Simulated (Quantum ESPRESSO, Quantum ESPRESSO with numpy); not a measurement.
# YSb (invented, zincblende type): deformation potentials from strained cells, part 2 of 2

Wanted: volume and shear deformation potentials of YSb (invented, zincblende type), with elastic constants from the same runs. The cell was relaxed beforehand at this level; its volume lies 25.5 % under that of the starting entry.

Quantum ESPRESSO 7.5; DFT PBE, scalar-relativistic, plane waves, SSSP efficiency pseudopotentials.

So far. Step 6 (Ground state of the strained cell: uniform, -1 %): The run ends at a pressure of 1.08 GPa. Step 8 (Ground state of the strained cell: along z, +1 %): The run ends at a pressure of -0.48 GPa.

## 10. Ground state of the strained cell: along z, -1 %

The opposite sign, so that central differences cancel the even orders.

The cell differs from the one that the last finished run ended in (a 4.939 → 4.890 Å, b 4.939 → 4.890 Å, α 60.2 → 59.8°, β 60.2 → 59.8°, γ 59.7 → 60.3°).

Input file scf.in:

```
&CONTROL
  calculation = 'scf'
  prefix      = 'x'
  outdir      = './tmp'
  pseudo_dir  = './pseudo'
  tprnfor     = .true.
  tstress     = .true.
/
&SYSTEM
  ibrav       = 0
  nat         = 2
  ntyp        = 2
  ecutwfc     = 45.0
  ecutrho     = 360.0
  occupations = 'fixed'
  nbnd        = 15
/
&ELECTRONS
  conv_thr         = 1.0d-10
  mixing_beta      = 0.7
  electron_maxstep = 100
/
ATOMIC_SPECIES
 Y      88.9058  Y.upf
 Sb    121.7600  Sb.upf
CELL_PARAMETERS angstrom
     0.000000000    3.474765714    3.440018057
     3.474765714    0.000000000    3.440018057
     3.474765714    3.474765714    0.000000000
ATOMIC_POSITIONS crystal
 Y      0.000000000   0.000000000   0.000000000
 Sb     0.250000000   0.250000000   0.250000000
K_POINTS automatic
 6 6 6 0 0 0
```

On the command line:

```
OMP_NUM_THREADS=1 mpirun -n 4 pw.x -nk 4 -in scf.in > scf.out
```

What it wrote:

```text
[banner, memory and clock lines left out]
Program PWSCF v.7.5

     Message from routine setup:
     using ibrav=0 with symmetry is DISCOURAGED, use correct ibrav instead

     G-vector sticks info

     bravais-lattice index     =            0
     lattice parameter (alat)  =       9.2399  a.u.
     unit-cell volume          =     560.5810 (a.u.)^3
     number of atoms/cell      =            2
     number of atomic types    =            2
     number of electrons       =        26.00
[...]
Total force =     0.000000     Total SCF correction =     0.000000

     Computing stress (Cartesian axis) and pressure

     negative rho (up, down):  4.247E-02 0.000E+00
          total   stress  (Ry/bohr**3)                   (kbar)     P=        2.63
   0.00001723  -0.00000000  -0.00000000            2.53       -0.00       -0.00
  -0.00000000   0.00001723   0.00000000           -0.00        2.53        0.00
  -0.00000000  -0.00000000   0.00001928           -0.00       -0.00        2.84

     XML data file, charge density, pseudopotentials, collected wavefunctions
[key lines of the parts left out:]
!    total energy              =    -272.54472980 Ry
convergence has been achieved in  13 iterations
```

Run time: 7.8 s. Hardware: 4 MPI ranks of AMD EPYC 9R45 (Zen 5), shared host; peak memory 0.25 GiB; 30 s of CPU time.

The run ends at a pressure of 0.26 GPa.

## 11. Strained cell: along z, -1 %

Input file bands.in:

```
&CONTROL
  verbosity = 'high'
  calculation = 'bands'
  prefix      = 'x'
  outdir      = './tmp'
  pseudo_dir  = './pseudo'
/
&SYSTEM
  nbnd = 20
  ibrav       = 0
  nat         = 2
  ntyp        = 2
  ecutwfc     = 45.0
  ecutrho     = 360.0
  occupations = 'fixed'
/
&ELECTRONS
  diago_full_acc = .true.
  diago_thr_init = 1.0d-9
  conv_thr         = 1.0d-10
  mixing_beta      = 0.7
  electron_maxstep = 100
/
ATOMIC_SPECIES
 Y      88.9058  Y.upf
 Sb    121.7600  Sb.upf
CELL_PARAMETERS angstrom
     0.000000000    3.474765714    3.440018057
     3.474765714    0.000000000    3.440018057
     3.474765714    3.474765714    0.000000000
ATOMIC_POSITIONS crystal
 Y      0.000000000   0.000000000   0.000000000
 Sb     0.250000000   0.250000000   0.250000000
K_POINTS crystal
 6
   0.000000000  0.500000000  0.500000000 1
   0.500000000  0.000000000  0.500000000 1
   0.500000000  0.500000000  0.000000000 1
   0.000000000  0.500000000  0.500000000 1
   0.500000000  0.000000000  0.500000000 1
   0.500000000  0.500000000  0.000000000 1
```

On the command line:

```
OMP_NUM_THREADS=1 mpirun -n 4 pw.x -nk 4 -in bands.in > bands.out
```

What it wrote:

```text
[banner, memory and clock lines left out]
Program PWSCF v.7.5

     Atomic positions and unit cell read from directory:
     ./tmp/x.save/

     Message from routine setup:
     using ibrav=0 with symmetry is DISCOURAGED, use correct ibrav instead

     G-vector sticks info

     bravais-lattice index     =            0
     lattice parameter (alat)  =       9.2399  a.u.
     unit-cell volume          =     560.5810 (a.u.)^3
     number of atoms/cell      =            2
     number of atomic types    =            2
     number of electrons       =        26.00
[...]
8.8757   8.8773  12.2799  12.9534

          k = 0.0000 0.0000 0.7107 (  2850 PWs)   bands (ev):

[...]
8.8804   8.8804  12.2632  12.9233

          k = 0.7036 0.0000 0.0000 (  2862 PWs)   bands (ev):

[...]
8.8757   8.8773  12.2799  12.9534

     [... levels at further points cut ...]
          k = 0.0000 0.0000 0.7107 (  2850 PWs)   bands (ev):

   -37.0240 -21.3908 -21.3908 -21.3860 -21.3714 -21.3697 -17.0265 -16.9958
   -16.9958  -1.8512   3.5169   5.3212   5.3212   6.8164   8.0157   8.7130
     8.8804   8.8804  12.2632  12.9233

     XML data file, pseudopotentials, collected wavefunctions
```

It took 2.2 s on 4 MPI ranks; peak memory 0.25 GiB; 7.9 s of CPU time.

From the highest filled level of the list; bands 1 to 13 are filled. Levels at the listed points:

```tsv
k1	k2	k3	band 11 (eV)	band 12 (eV)	band 13 (eV)	band 14 (eV)	band 15 (eV)	band 16 (eV)
0	0.5	0.5	-1.871	-0.0147	0	1.433	2.647	3.354
0.5	0	0.5	-1.871	-0.0147	0	1.433	2.647	3.354
0.5	0.5	0	-1.846	-0.0415	-0.0415	1.454	2.653	3.35
0	0.5	0.5	-1.871	-0.0147	0	1.433	2.647	3.354
0.5	0	0.5	-1.871	-0.0147	0	1.433	2.647	3.354
0.5	0.5	0	-1.846	-0.0415	-0.0415	1.454	2.653	3.35
```

## 12. Ground state of the strained cell: shear along [111], +1 %

A shear along [111] gives the trigonal potential and C44. The ions follow it, since the sublattices can shift against each other.

The cell differs from the one that the last finished run ended in (a 4.890 → 4.964 Å, b 4.890 → 4.964 Å, c 4.914 → 4.964 Å, α 59.8 → 58.7°, β 59.8 → 58.7°, γ 60.3 → 58.7°).

Input file relax.in:

```
&CONTROL
  calculation   = 'relax'
  prefix        = 'x'
  outdir        = './tmp'
  pseudo_dir    = './pseudo'
  tprnfor       = .true.
  tstress       = .true.
  forc_conv_thr = 1.5d-04
  etot_conv_thr = 1.0d-06
  nstep         = 40
/
&SYSTEM
  ibrav       = 0
  nat         = 2
  ntyp        = 2
  ecutwfc     = 45.0
  ecutrho     = 360.0
  occupations = 'fixed'
  nbnd        = 15
/
&ELECTRONS
  conv_thr         = 1.0d-10
  mixing_beta      = 0.7
  electron_maxstep = 100
/
&IONS
/
ATOMIC_SPECIES
 Y      88.9058  Y.upf
 Sb    121.7600  Sb.upf
CELL_PARAMETERS angstrom
     0.069495314    3.509513371    3.509513371
     3.509513371    0.069495314    3.509513371
     3.509513371    3.509513371    0.069495314
ATOMIC_POSITIONS crystal
 Y      0.000000000   0.000000000   0.000000000
 Sb     0.250000000   0.250000000   0.250000000
K_POINTS automatic
 6 6 6 0 0 0
```

On the command line:

```
OMP_NUM_THREADS=1 mpirun -n 4 pw.x -nk 4 -in relax.in > relax.out
```

What it wrote:

```text
[banner, memory and clock lines left out]
Program PWSCF v.7.5

     Message from routine setup:
     using ibrav=0 with symmetry is DISCOURAGED, use correct ibrav instead

     G-vector sticks info

     bravais-lattice index     =            0
     lattice parameter (alat)  =       9.3800  a.u.
     unit-cell volume          =     566.0747 (a.u.)^3
     number of atoms/cell      =            2
     number of atomic types    =            2
     number of electrons       =        26.00
[...]
Gradient error          =      2.9E-06 Ry/Bohr

     bfgs converged in   6 scf cycles and   5 bfgs steps
     (criteria: energy <  1.0E-06 Ry, force <  1.5E-04 Ry/Bohr)

     End of BFGS Geometry Optimization

     Final energy             =    -272.5446623216 Ry

     File ./tmp/x.bfgs deleted, as requested
Begin final coordinates

ATOMIC_POSITIONS (crystal)
Y                0.0021363996        0.0021363996        0.0021363996
Sb               0.2478636004        0.2478636004        0.2478636004
End final coordinates

     XML data file, charge density, pseudopotentials, collected wavefunctions
[key lines of the parts left out:]
!    total energy              =    -272.54466232 Ry
convergence has been achieved in   5 iterations
```

It took 30 s on 4 MPI ranks; peak memory 0.25 GiB; 2 min of CPU time.

The relaxation ends 3.4 meV an atom lower, with a largest force of 1.3e-4 eV/Å.

## 13. Strained cell: shear along [111], +1 %

bands.in: that of step 11 with these lines changed.

```diff
@@ -2,6 +2,6 @@
   verbosity = 'high'
-  calculation = 'bands'
-  prefix      = 'x'
-  outdir      = './tmp'
-  pseudo_dir  = './pseudo'
+  calculation   = 'bands'
+  prefix        = 'x'
+  outdir        = './tmp'
+  pseudo_dir    = './pseudo'
 /
@@ -27,8 +27,8 @@
 CELL_PARAMETERS angstrom
-     0.000000000    3.474765714    3.440018057
-     3.474765714    0.000000000    3.440018057
-     3.474765714    3.474765714    0.000000000
+     0.069495314    3.509513371    3.509513371
+     3.509513371    0.069495314    3.509513371
+     3.509513371    3.509513371    0.069495314
 ATOMIC_POSITIONS crystal
- Y      0.000000000   0.000000000   0.000000000
- Sb     0.250000000   0.250000000   0.250000000
+ Y      0.002136400   0.002136400   0.002136400
+ Sb     0.247863600   0.247863600   0.247863600
 K_POINTS crystal
```

On the command line:

```
OMP_NUM_THREADS=1 mpirun -n 4 pw.x -nk 4 -in bands.in > bands.out
```

What it wrote:

```text
[banner, memory and clock lines left out]
Program PWSCF v.7.5

     Atomic positions and unit cell read from directory:
     ./tmp/x.save/

     Message from routine setup:
     using ibrav=0 with symmetry is DISCOURAGED, use correct ibrav instead

     G-vector sticks info

     bravais-lattice index     =            0
     lattice parameter (alat)  =       9.3800  a.u.
     unit-cell volume          =     566.0747 (a.u.)^3
     number of atoms/cell      =            2
     number of atomic types    =            2
     number of electrons       =        26.00
[...]
8.7549   8.7866  12.1005  12.7967

          k =-0.0071-0.0071 0.7144 (  2878 PWs)   bands (ev):

[...]
8.7549   8.7866  12.1005  12.7967

          k = 0.7144-0.0071-0.0071 (  2878 PWs)   bands (ev):

[...]
8.7549   8.7866  12.1005  12.7967

     [... levels at further points cut ...]
          k =-0.0071-0.0071 0.7144 (  2878 PWs)   bands (ev):

   -37.1464 -21.4785 -21.4782 -21.4736 -21.4594 -21.4578 -17.1413 -17.1159
   -17.1142  -1.9335   3.4316   5.1947   5.3089   6.7219   7.9028   8.6037
     8.7549   8.7866  12.1005  12.7967

     XML data file, pseudopotentials, collected wavefunctions
```

Run time: 2.1 s. Hardware: 4 MPI ranks; peak memory 0.25 GiB.

From the highest filled level of the list; bands 1 to 13 are filled. Levels at the listed points:

```tsv
k1	k2	k3	band 11 (eV)	band 12 (eV)	band 13 (eV)	band 14 (eV)	band 15 (eV)	band 16 (eV)
0	0.5	0.5	-1.877	-0.1142	0	1.413	2.594	3.295
0.5	0	0.5	-1.877	-0.1142	0	1.413	2.594	3.295
0.5	0.5	0	-1.877	-0.1142	0	1.413	2.594	3.295
0	0.5	0.5	-1.877	-0.1142	0	1.413	2.594	3.295
0.5	0	0.5	-1.877	-0.1142	0	1.413	2.594	3.295
0.5	0.5	0	-1.877	-0.1142	0	1.413	2.594	3.295
```

## 14. Ground state of the strained cell: shear along [111], -1 %

The opposite sign, so that central differences cancel the even orders.

The cell differs from the one that the last finished run ended in (a 4.964 → 4.865 Å, b 4.964 → 4.865 Å, c 4.964 → 4.865 Å, α 58.7 → 61.3°, β 58.7 → 61.3°, γ 58.7 → 61.3°).

relax.in: that of step 12 with these lines changed.

```diff
@@ -31,5 +31,5 @@
 CELL_PARAMETERS angstrom
-     0.069495314    3.509513371    3.509513371
-     3.509513371    0.069495314    3.509513371
-     3.509513371    3.509513371    0.069495314
+    -0.069495314    3.440018057    3.440018057
+     3.440018057   -0.069495314    3.440018057
+     3.440018057    3.440018057   -0.069495314
 ATOMIC_POSITIONS crystal
```

On the command line:

```
OMP_NUM_THREADS=1 mpirun -n 4 pw.x -nk 4 -in relax.in > relax.out
```

What it wrote:

```text
[banner, memory and clock lines left out]
Program PWSCF v.7.5

     Message from routine setup:
     using ibrav=0 with symmetry is DISCOURAGED, use correct ibrav instead

     G-vector sticks info

     bravais-lattice index     =            0
     lattice parameter (alat)  =       9.1943  a.u.
     unit-cell volume          =     566.0724 (a.u.)^3
     number of atoms/cell      =            2
     number of atomic types    =            2
     number of electrons       =        26.00
[...]
Gradient error          =      3.0E-06 Ry/Bohr

     bfgs converged in   6 scf cycles and   5 bfgs steps
     (criteria: energy <  1.0E-06 Ry, force <  1.5E-04 Ry/Bohr)

     End of BFGS Geometry Optimization

     Final energy             =    -272.5446841080 Ry

     File ./tmp/x.bfgs deleted, as requested
Begin final coordinates

ATOMIC_POSITIONS (crystal)
Y               -0.0023574703       -0.0023574703       -0.0023574703
Sb               0.2523574703        0.2523574703        0.2523574703
End final coordinates

     XML data file, charge density, pseudopotentials, collected wavefunctions
[key lines of the parts left out:]
!    total energy              =    -272.54468411 Ry
convergence has been achieved in   5 iterations
```

Wall time 25 s (4 MPI ranks); peak memory 0.25 GiB; 100 s of CPU time.

The relaxation ends 4.0 meV an atom lower, with a largest force of 1.4e-4 eV/Å.

## 15. Strained cell: shear along [111], -1 %

bands.in: that of step 13 with these lines changed.

```diff
@@ -27,8 +27,8 @@
 CELL_PARAMETERS angstrom
-     0.069495314    3.509513371    3.509513371
-     3.509513371    0.069495314    3.509513371
-     3.509513371    3.509513371    0.069495314
+    -0.069495314    3.440018057    3.440018057
+     3.440018057   -0.069495314    3.440018057
+     3.440018057    3.440018057   -0.069495314
 ATOMIC_POSITIONS crystal
- Y      0.002136400   0.002136400   0.002136400
- Sb     0.247863600   0.247863600   0.247863600
+ Y     -0.002357470  -0.002357470  -0.002357470
+ Sb     0.252357470   0.252357470   0.252357470
 K_POINTS crystal
```

On the command line:

```
OMP_NUM_THREADS=1 mpirun -n 4 pw.x -nk 4 -in bands.in > bands.out
```

What it wrote:

```text
[banner, memory and clock lines left out]
Program PWSCF v.7.5

     Atomic positions and unit cell read from directory:
     ./tmp/x.save/

     Message from routine setup:
     using ibrav=0 with symmetry is DISCOURAGED, use correct ibrav instead

     G-vector sticks info

     bravais-lattice index     =            0
     lattice parameter (alat)  =       9.1943  a.u.
     unit-cell volume          =     566.0724 (a.u.)^3
     number of atoms/cell      =            2
     number of atomic types    =            2
     number of electrons       =        26.00
[...]
8.7546   8.7876  12.0994  12.7969

          k = 0.0071 0.0071 0.7002 (  2884 PWs)   bands (ev):

[...]
8.7546   8.7876  12.0994  12.7969

          k = 0.7002 0.0071 0.0071 (  2884 PWs)   bands (ev):

[...]
8.7546   8.7876  12.0994  12.7969

     [... levels at further points cut ...]
          k = 0.0071 0.0071 0.7002 (  2884 PWs)   bands (ev):

   -37.1466 -21.4786 -21.4781 -21.4736 -21.4594 -21.4578 -17.1414 -17.1155
   -17.1147  -1.9335   3.4317   5.1973   5.3054   6.7225   7.9041   8.6024
     8.7546   8.7876  12.0994  12.7969

     XML data file, pseudopotentials, collected wavefunctions
```

Elapsed: 2.3 s, on 4 MPI ranks; peak memory 0.25 GiB; 8.1 s of CPU time.

From the highest filled level of the list; bands 1 to 13 are filled. Levels at the listed points:

```tsv
k1	k2	k3	band 11 (eV)	band 12 (eV)	band 13 (eV)	band 14 (eV)	band 15 (eV)	band 16 (eV)
0	0.5	0.5	-1.874	-0.1081	0	1.417	2.599	3.297
0.5	0	0.5	-1.874	-0.1081	0	1.417	2.599	3.297
0.5	0.5	0	-1.874	-0.1081	0	1.417	2.599	3.297
0	0.5	0.5	-1.874	-0.1081	0	1.417	2.599	3.297
0.5	0	0.5	-1.874	-0.1081	0	1.417	2.599	3.297
0.5	0.5	0	-1.874	-0.1081	0	1.417	2.599	3.297
```

## 16. Deformation potentials

Levels of different cells share no zero. Differences between bands need none; single edges are taken against the potential at the nuclei and a deep semicore band.

This step: DFT PBE, scalar-relativistic, plane waves, SSSP efficiency pseudopotentials (Quantum ESPRESSO with numpy post-processing).

This step gave:

- bulk modulus: 37.5 GPa
- conduction volume potential: 4.059 eV, from the deepest semicore band
- valence volume potential: 3.09 eV, from the deepest semicore band
- C11: 40.2 GPa
- C12: 36 GPa
- C44: 5.9 GPa
- Ξu of the X valleys: -2.037 eV, Herring-Vogt Xi_u of that conduction valley
- effective acoustic potentials: 4.49 eV, electrons, as the scattering model takes them: the volume part, with a shear part where a uniaxial potential or b and d were obtained; below cubic symmetry the r.m.s. over the strain directions that were run, each counted once
- volume deformation potential of the gap: 0.969 eV, dE_gap/dlnV
- pressure coefficient of the gap: -25.8 meV/GPa

Central differences at +-0.01; hydro per unit volume strain; trig: xy = yz = xz; mean over a degenerate set; potential at the nuclei: smooth potential under a Gaussian of 0.2 Å, mean over atoms; neither reference gives absolute potentials. Deformation, by row:

```tsv
strain	band	point	kx (Å⁻¹)	ky (Å⁻¹)	kz (Å⁻¹)	dE/d(strain), from the electrostatic potential at the nuclei (eV)	the same from the deepest semicore band (eV)	lowest branch less the mean (eV)	highest branch less the mean (eV)
hydro	conduction	X	-0.904	0	0	2.827	4.059	-	-
hydro	valence	X	-0.904	0	0	1.858	3.09	0	0
zz	conduction	X	-0.904	0	0	3.508	4.737	-	-
zz	conduction	X	0	0	-0.904	1.471	2.7	-	-
zz	valence	X	-0.904	0	0	0.73	1.959	-0.734	0.734
zz	valence	X	0	0	-0.904	4.121	5.35	0	0
trig	conduction	X	-0.904	0	0	-0.033	-0.037	-	-
trig	valence	X	-0.904	0	0	0.017	0.014	-5.558	5.558
```

One per cent more volume, by uniform scaling, moves the gap of 1.47 eV by +10 meV.

## 17. Outcome

```
bulk modulus                            : 37.5 GPa
conduction volume potential             : 4.059 eV, from the deepest semicore band
valence volume potential                : 3.09 eV, from the deepest semicore band
C11                                     : 40.2 GPa
C12                                     : 36 GPa
C44                                     : 5.9 GPa
Ξu of the X valleys                     : -2.037 eV, Herring-Vogt Xi_u of that conduction valley
effective acoustic potentials           : 4.49 eV, electrons, as the scattering model takes them: the volume part, with a shear part where a uniaxial potential or b and d were obtained; below cubic symmetry the r.m.s. over the strain directions that were run, each counted once
volume deformation potential of the gap : 0.969 eV, dE_gap/dlnV
pressure coefficient of the gap         : -25.8 meV/GPa
```

In words: The gap changes by 0.97 eV per unit of uniform volume strain, and by -26 meV per GPa of hydrostatic pressure. Uniform shrinking of the cell narrows the gap. A stretch along a cube axis splits the equivalent conduction valleys, which repopulates them and changes the conductivity mass. Differences between bands need no reference. Shifts of a single edge depend on the reference, and neither one used here is absolute. Spin–orbit coupling is left out, which can shift and split bands of the heavier elements. The structure was built on a prototype and is not known to exist; its stability against other structures was not tested.

[Launcher and loader lines and one remark on files are left out of these logs.]

[Logs are printed without paths, hosts, clocks, repeated set-up lines and the standing remarks that a program may print on its own settings, such as how far it seeks lower states.]

[Hosts, paths, dates, database ids (printed as entryN), source tags and the programs' standing remarks are cut or masked in the printed files.]
